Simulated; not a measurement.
**From HSE06 to G0W0: CO2 (Pa-3)**

Aim: the quasiparticle gap of CO2 (Pa-3), starting from HSE06.

Program: the unnamed code. Level of theory: HSE06, then G0W0 on it, plane waves, PAW. Results are calculated unless marked as measured.

**1. The structure**

It takes space group Pa-3 (No. 205, cubic). Conventional cell: a = 5.497 Å, b = 5.497 Å, c = 5.497 Å, α = 90.00°, β = 90.00°, γ = 90.00°. C has 2 O at 1.17 Å nearest. Nearest to O lie 1 C at 1.17 Å. Farther neighbours and most contacts between anions are not listed.

The cell and positions are those that the Materials Project relaxed with its own functionals (PBE, PBE+U or r2SCAN), kept fixed.

The logs state that the PAW files were generated under PBE.

**2. The starting point: HSE06**

HSE06 mixes in a quarter of exact exchange at short range.

This step: DFT, HSE06, plane waves, PAW; PAW set soft_1.

The input, input.yaml:

```yaml
crystal:
  lattice:
    - [5.49707328, 0.0, 0.0]
    - [0.0, 5.49707328, 0.0]
    - [0.0, 0.0, 5.49707328]
  atoms:
    - { symbol: C, position: [0.0, 0.0, 0.0] }
    - { symbol: C, position: [0.5, 0.0, 0.5] }
    - { symbol: C, position: [0.5, 0.5, 0.0] }
    - { symbol: C, position: [0.0, 0.5, 0.5] }
    - { symbol: O, position: [0.12253698, 0.12253698, 0.12253698] }
    - { symbol: O, position: [0.37746302, 0.87746302, 0.62253698] }
    - { symbol: O, position: [0.62253698, 0.37746302, 0.87746302] }
    - { symbol: O, position: [0.87746302, 0.62253698, 0.37746302] }
    - { symbol: O, position: [0.87746302, 0.87746302, 0.87746302] }
    - { symbol: O, position: [0.62253698, 0.12253698, 0.37746302] }
    - { symbol: O, position: [0.37746302, 0.62253698, 0.12253698] }
    - { symbol: O, position: [0.12253698, 0.37746302, 0.62253698] }
kpoints:
  mp_grid: { grid: [4, 4, 4] }
  band_path:
    path:
      - [0.0, 0.0, 0.0]
      - [0.0, 0.5, 0.0]
      - [0.5, 0.5, 0.0]
      - [0.5, 0.5, 0.5]
      - [0.5, 0.0, 0.0]
    npoints: 1
hamiltonian:
  xc: hse06
  pseudopotentials: { kind: paw, paw: { folder: soft_1 } }
scf:
  occupations: { method: fixed }
  n_extra_bands: 8
output:
  eigenvalues: true
```

The run is started by

```
dft run input.yaml --threads 4 --pin off --max-ram 138240MiB --backend cuda --events-out ev --progress --plain --runs-dir out --devices 1 --max-vram 26GiB
```

Numbers of over 12 decimals in the logs are rounded to 6 here.

Log:

```text
scf.n_extra_bands = 8 over 32 filled bands (N_el = 64.0): the run solves 40 bands
GPUs: using 1 of 1 available (devices: 1).
Engine: dft, x86_64-unknown-linux-gnu
Pseudopotentials: kind: paw
Pseudopotential: C, paw, valence charge 4, recommended cutoff 420 eV (normal), soft_1/C.paw
Pseudopotential: O, paw, valence charge 6, recommended cutoff 420 eV (normal), soft_1/O.paw
Functional definition: HSE06
  parameter a = 0.25
  parameter omega = 0.11/bohr
  exchange = pbe_x - a*pbe_x_sr(omega) + a*exact_x_sr(omega)
  correlation = pbe_c
davidson cushion auto → on  (no smearing: the cushion is to keep the highest requested band from converging to the state above it; pin scf.eigensolver.cushion to override)
device memory: the entry about to start is reckoned to put 2.9 GiB on a device that reports 40.5 GiB free (of which the cap on the GPU budget leaves the run 26.0 GiB)
GPU FFT provider: cuFFT
GPU libraries: cuBLAS 13.8.2, cuFFT 12.4.0, cuSOLVER 12.3.4
Crystal: 12 atoms, lattice volume = 166.110 Å³
Basis set: ecut = 420 eV, 3239 PW (Γ)
Bands: 40, of which v1, the nominal top of the filled ones, is band 32 counted from 1 (31 counted from 0)
Symmetry: 24 space group operations
Space group: Pa-3 (ITA 205), of the structure as read, at distance tolerance 5.5e-5 Å
k-points: 11 of 64
Non-local potential: C, projectors of the file, l = 0: 2, l = 1: 2, l = 2: 1
Non-local potential: O, projectors of the file, l = 0: 2, l = 1: 2, l = 2: 1
PAW form: soft (Blöchl's): semilocal exchange-correlation on the pseudo side does not see the compensation charge
PAW frozen core: C, regenerated for the run's functional, and the local potential with it (the file was generated under x = pbe(κ = 0.804, μ = 0.219515), c = pbe(β = 0.066725))
PAW frozen core: O, regenerated for the run's functional, and the local potential with it (the file was generated under x = pbe(κ = 0.804, μ = 0.219515), c = pbe(β = 0.066725))
PAW one-centre angular grid: C, 110 points (default); XC on 64 Gauss nodes
PAW one-centre angular grid: O, 110 points (default); XC on 96 Gauss nodes
Initial density: superposition of atomic densities (chi_scale 0.1, normalization cell, long waves kept (reshape's long-wave potential 0.02 eV rms))
Initial wavefunctions: pseudopotential atomic-orbital guess
GPU buffer pool allocated for 64000 grid points (all kernels)
GPU transforms: local potential and band sums: pruned to the plane-wave sphere, on 40×40×40
Functional: x = pbe(κ = 0.804, μ = 0.219515), c = pbe(β = 0.066725), warm-up for x = pbe(κ = 0.804, μ = 0.219515) + 0.25 (exact − pbe) at short range (hse, ω = 0.207870 Å⁻¹), c = pbe(β = 0.066725); HSE06 as pw.x's `hse` composes it (authors' and Libxc's form: `xc: wpbeh`)
SCF iter   1: F=—  HF=-5542.949880 eV  |F-HF|=—  |Δ(HF+E_count)|=         —  Δρ=9.99e-2  dr2=1.20e1  ethr=1.00e-1  ⟨swp⟩=3.3  Hψ=1503  notcnv=0
preconditioner: auto → none  [insulator: Δε(μ)=7.891 eV  Ē_g=15.982 eV  n_scr=32 (ndim 8)  ℏωp=23.0 eV  f_vac=0.064]
SCF iter   2: F=—  HF=-5539.990092 eV  |F-HF|=—  |Δ(HF+E_count)|=    2.96e0  Δρ=4.99e-2  dr2=2.06e0  ethr=1.88e-2  ⟨swp⟩=3.2  Hψ=1287  notcnv=0
SCF iter   3: F=—  HF=-5539.572886 eV  |F-HF|=—  |Δ(HF+E_count)|=   4.17e-1  Δρ=1.99e-2  dr2=3.83e-1  ethr=3.21e-3  ⟨swp⟩=3.0  Hψ=1082  notcnv=0
SCF iter   4: F=—  HF=-5539.550345 eV  |F-HF|=—  |Δ(HF+E_count)|=   2.25e-2  Δρ=8.94e-3  dr2=7.33e-2  ethr=5.98e-4  ⟨swp⟩=2.0  Hψ=968  notcnv=0
iter 5 solved again at ethr=6.94e-6 eV; its pass at ethr=1.15e-4 eV (dr2=4.44e-3 eV) is discarded
SCF iter   5: F=-5539.542800 eV  HF=-5539.545132 eV  |F-HF|=2.33e-3  |Δ(HF+E_count)|=   5.21e-3  Δρ=1.87e-3  dr2=4.27e-3  ethr=6.94e-6  ⟨swp⟩=2.9  Hψ=2018  notcnv=0
SCF 1 stopped early in 5 iterations: F = -5539.542800 eV  dr2 = 4.27e-3
  greatest PAW one-centre occupation: 0.882 electrons in one spin orbital (limit 2), on the O atom at site 11 (counted from 0), in its partial waves of l = 0
device memory: the entry about to start is reckoned to put 3.6 GiB on a device that reports 40.4 GiB free (of which the cap on the GPU budget leaves the run 26.0 GiB)
GPU FFT provider: cuFFT
GPU libraries: cuBLAS 13.8.2, cuFFT 12.4.0, cuSOLVER 12.3.4
Initial density: handed on by an earlier stage of this run
Initial wavefunctions: those handed on with the density
GPU buffer pool allocated for 64000 grid points (all kernels)
GPU transforms: local potential and band sums: pruned to the plane-wave sphere, on 40×40×40
Functional: x = pbe(κ = 0.804, μ = 0.219515) + 0.25 (exact − pbe) at short range (hse, ω = 0.207870 Å⁻¹), c = pbe(β = 0.066725); HSE06 as pw.x's `hse` composes it (authors' and Libxc's form: `xc: wpbeh`)
Exchange kernel: α = 0.2500, screened, ω = 0.2079 Å⁻¹, Wigner–Seitz truncation, v(0) = 1046.4101 eV·Å³, q-mesh 4×4×4, nearest image of the exchange supercell L = 21.99 Å, pair-density grid 30×30×30, without the augmentation charges, whose exchange is taken in its separable form by FFT convolution over the k-point mesh (sized by the pseudopotential files, 40×40×40 at the most), smooth part of the exact exchange by density-matrix convolution in up to 3.47 GiB of GPU memory as planned if the GPU has room (build and FFT work areas not counted)
Frozen-core exchange: fock
SCF iter   1: F=—  HF=-5537.092498 eV  |F-HF|=—  |Δ(HF+E_count)|=         —  Δρ=1.27e-2  dr2=2.55e-1  ethr=6.68e-5  ⟨swp⟩=5.7  Hψ=1960  notcnv=0
preconditioner: auto → none  [insulator: Δε(μ)=8.657 eV  Ē_g=18.234 eV  n_scr=32 (ndim 8)  ℏωp=23.0 eV  f_vac=0.127]
SCF iter   2: F=—  HF=-5537.014480 eV  |F-HF|=—  |Δ(HF+E_count)|=   7.80e-2  Δρ=1.66e-3  dr2=6.42e-3  ethr=6.68e-5  ⟨swp⟩=4.0  Hψ=1456  notcnv=0
SCF iter   3: F=—  HF=-5537.041613 eV  |F-HF|=—  |Δ(HF+E_count)|=   2.71e-2  Δρ=1.54e-3  dr2=3.18e-3  ethr=5.48e-6  ⟨swp⟩=4.0  Hψ=1477  notcnv=0
SCF iter   4: F=—  HF=-5537.040488 eV  |F-HF|=—  |Δ(HF+E_count)|=   1.12e-3  Δρ=2.42e-4  dr2=1.03e-4  ethr=4.82e-6  ⟨swp⟩=3.0  Hψ=1055  notcnv=0
SCF iter   5: F=—  HF=-5537.040954 eV  |F-HF|=—  |Δ(HF+E_count)|=   4.65e-4  Δρ=1.56e-4  dr2=3.98e-5  ethr=6.11e-8  ⟨swp⟩=4.5  Hψ=1688  notcnv=0
SCF iter   6: F=-5537.040940 eV  HF=-5537.040940 eV  |F-HF|=1.33e-7  |Δ(HF+E_count)|=   1.32e-5  Δρ=1.75e-5  dr2=2.81e-6  ethr=5.81e-8  ⟨swp⟩=3.0  Hψ=1128  notcnv=0
SCF 2 stopped early in 6 iterations: F = -5537.040940 eV  dr2 = 2.81e-6
  greatest PAW one-centre occupation: 0.885 electrons in one spin orbital (limit 2), on the O atom at site 11 (counted from 0), in its partial waves of l = 0
hybrid outer 1: dexx = +3.135e-2 eV, tail = 6.66e-5 eV
GPU FFT provider: cuFFT
GPU libraries: cuBLAS 13.8.2, cuFFT 12.4.0, cuSOLVER 12.3.4
GPU buffer pool allocated for 64000 grid points (all kernels)
GPU transforms: local potential and band sums: pruned to the plane-wave sphere, on 40×40×40
Exchange kernel: α = 0.2500, screened, ω = 0.2079 Å⁻¹, Wigner–Seitz truncation, v(0) = 1046.4101 eV·Å³, q-mesh 4×4×4, nearest image of the exchange supercell L = 21.99 Å, pair-density grid 30×30×30, without the augmentation charges, whose exchange is taken in its separable form by FFT convolution over the k-point mesh (sized by the pseudopotential files, 40×40×40 at the most), smooth part of the exact exchange by density-matrix convolution in up to 3.47 GiB of GPU memory as planned if the GPU has room (build and FFT work areas not counted)
Frozen-core exchange: fock
SCF iter   1: F=—  HF=-5537.041286 eV  |F-HF|=—  |Δ(HF+E_count)|=         —  Δρ=6.19e-5  dr2=2.63e-6  ethr=5.21e-7  ⟨swp⟩=3.6  Hψ=1085  notcnv=0
preconditioner: auto → none  [insulator: Δε(μ)=8.624 eV  Ē_g=18.159 eV  n_scr=32 (ndim 8)  ℏωp=23.0 eV  f_vac=0.138]
SCF iter   2: F=—  HF=-5537.041286 eV  |F-HF|=—  |Δ(HF+E_count)|=   8.38e-7  Δρ=2.13e-5  dr2=3.10e-7  ethr=3.48e-9  ⟨swp⟩=4.0  Hψ=1613  notcnv=0
SCF iter   3: F=—  HF=-5537.041287 eV  |F-HF|=—  |Δ(HF+E_count)|=   6.74e-7  Δρ=1.58e-5  dr2=1.71e-7  ethr=3.94e-10  ⟨swp⟩=4.9  Hψ=1526  notcnv=0  defer=18
iter 4 solved again at ethr=2.07e-12 eV; its pass at ethr=2.62e-10 eV (dr2=1.32e-9 eV) is discarded
SCF iter   4: F=-5537.041287 eV  HF=-5537.041287 eV  |F-HF|=1.06e-9  |Δ(HF+E_count)|=   8.32e-8  Δρ=1.55e-6  dr2=1.74e-9  ethr=2.07e-12  ⟨swp⟩=4.0  Hψ=2532  notcnv=0
SCF 3 converged in 4 iterations: F = -5537.041287 eV  dr2 = 1.74e-9
hybrid outer 2: dexx = +9.426e-7 eV, tail = 2.81e-8 eV, Δε = 8.38e-4 eV (about 1.87e-5 eV left of the loop's levels)
device memory: the entry about to start is reckoned to put 0.9 GiB on a device that reports 40.4 GiB free (of which the cap on the GPU budget leaves the run 26.0 GiB)
NSCF: frozen V_eff on 5 k-points
hybrid SCF converged: 2 outer / 10 inner (+5 warm-up), last move |dexx| = 9.43e-7 eV, tail = 2.81e-8 eV
Stability not checked: this state was not tested for a lower state beside it, because the functional holds exact exchange (a hybrid, or Hartree-Fock), whose exchange loop this test does not read (fock_operator; see scf.lower_state_search)
Free energy (F): -5537.041287 eV
Frozen-core exchange: fock
Harris-Foulkes:  -5537.041287 eV  (|F-HF|=1.06e-9)
Internal energy: -5537.041287 eV  (E = F + TS)
E sigma→0 (E₀):  -5537.041287 eV
Fermi energy:    -2.894138 eV
--- Per-component energies (eV) ---
  E_band       = -689.884148
  E_kinetic    = 1685.532279
  E_local      = -4587.459008  (includes V_loc(G=0)·N_el)
  E_nonlocal   = 507.887871
  E_hartree    = 1572.687805
  E_xc         = -598.486079
  E_vxc        = -748.606842  (∫ρ·V_xc dr)
  E_exx        = -187.971716  (= α·E_x^exact, valence–valence)
  E_paw        = -1659.280490  (= ΣΔE_a)
  E_vpaw       = -316.676970  (= ΣTr[D̂ρ^β])
  E_aug_tail   = 0.006096  (compensation charges beyond the density's cutoff)
  E_ewald      = -2269.675893
  E_core_change = -0.282151  (= ΣΔE_core)
  E_smearing   = -0.000000  (= −TS)
  E_closure    = 0.000000  (closes the sum)
  Σ components = -5537.041287   (vs F -5537.041287, Δ=9.09e-13)
--- Band table (eV; the first three rows and the last of 11) ---
  k-point 0: bands = [... 28 lower, -3.1355, -3.1355, -2.8941, -2.8941, 5.7302, 7.0757, 7.0757, 7.0757, ... 4 higher]
  k-point 1: bands = [... 28 lower, -3.1743, -3.0825, -3.0186, -2.9150, 6.1668, 7.0006, 7.1825, 7.2271, ... 4 higher]
  k-point 2: bands = [... 28 lower, -3.2607, -3.2607, -2.9830, -2.9830, 6.9949, 6.9949, 7.2467, 7.2467, ... 4 higher]
  k-point 10: bands = [... 28 lower, -3.2780, -3.2780, -3.2780, -3.2780, 6.9930, 6.9930, 6.9930, 6.9930, ... 4 higher]
```

Elapsed: 23 s, on 1 × NVIDIA H100 80GB HBM3 (shared by 3 runs) with 4 threads of AMD EPYC 7R13 (Zen 3), shared host; peak memory 1.4 GiB.

Reading the cycles: dr2 is the Hartree energy of the density residual (eV), the measure of convergence; HF is the Harris–Foulkes estimate of the energy, which meets the free energy F at convergence.

This step gave:

```
gap                     : 8.624 eV
valence top at          : Γ
conduction bottom at    : Γ
least direct gap        : 8.624 eV
exact-exchange fraction : 0.25
```

Over mesh and listed points the gap is 8.624 eV, direct, at k = Γ.

(Continued in part 2 of 2.)

[Paths, hosts, dates, memory and timing lines, banners, echoed tables and standing remarks are left out of the program output.]

[Logs are printed without paths, hosts, clocks, repeated set-up lines and the standing remarks that a program may print on its own settings, such as how far it seeks lower states.]

[Runs of the session that timed out or met a known fault of the program may be left out.]

[Cells called generated may have been cut or substituted from an entry of the Crystallography Open Database or the Materials Project.]

[Hosts, paths, dates, database ids (printed as entryN), source tags and the programs' standing remarks are cut or masked in the printed files.]

[Where an RPA ε∞ is given, it is that of the G0W0 mesh and is not shown converged in it. Names of k-points follow the symmetry that the program found, which can be lower than the space group named. Band edges on a path are those of the sampled points; other points can move an edge, and change direct to indirect where valleys lie close.]

[Hybrid gaps are those of their k-mesh and are not shown converged in it.]
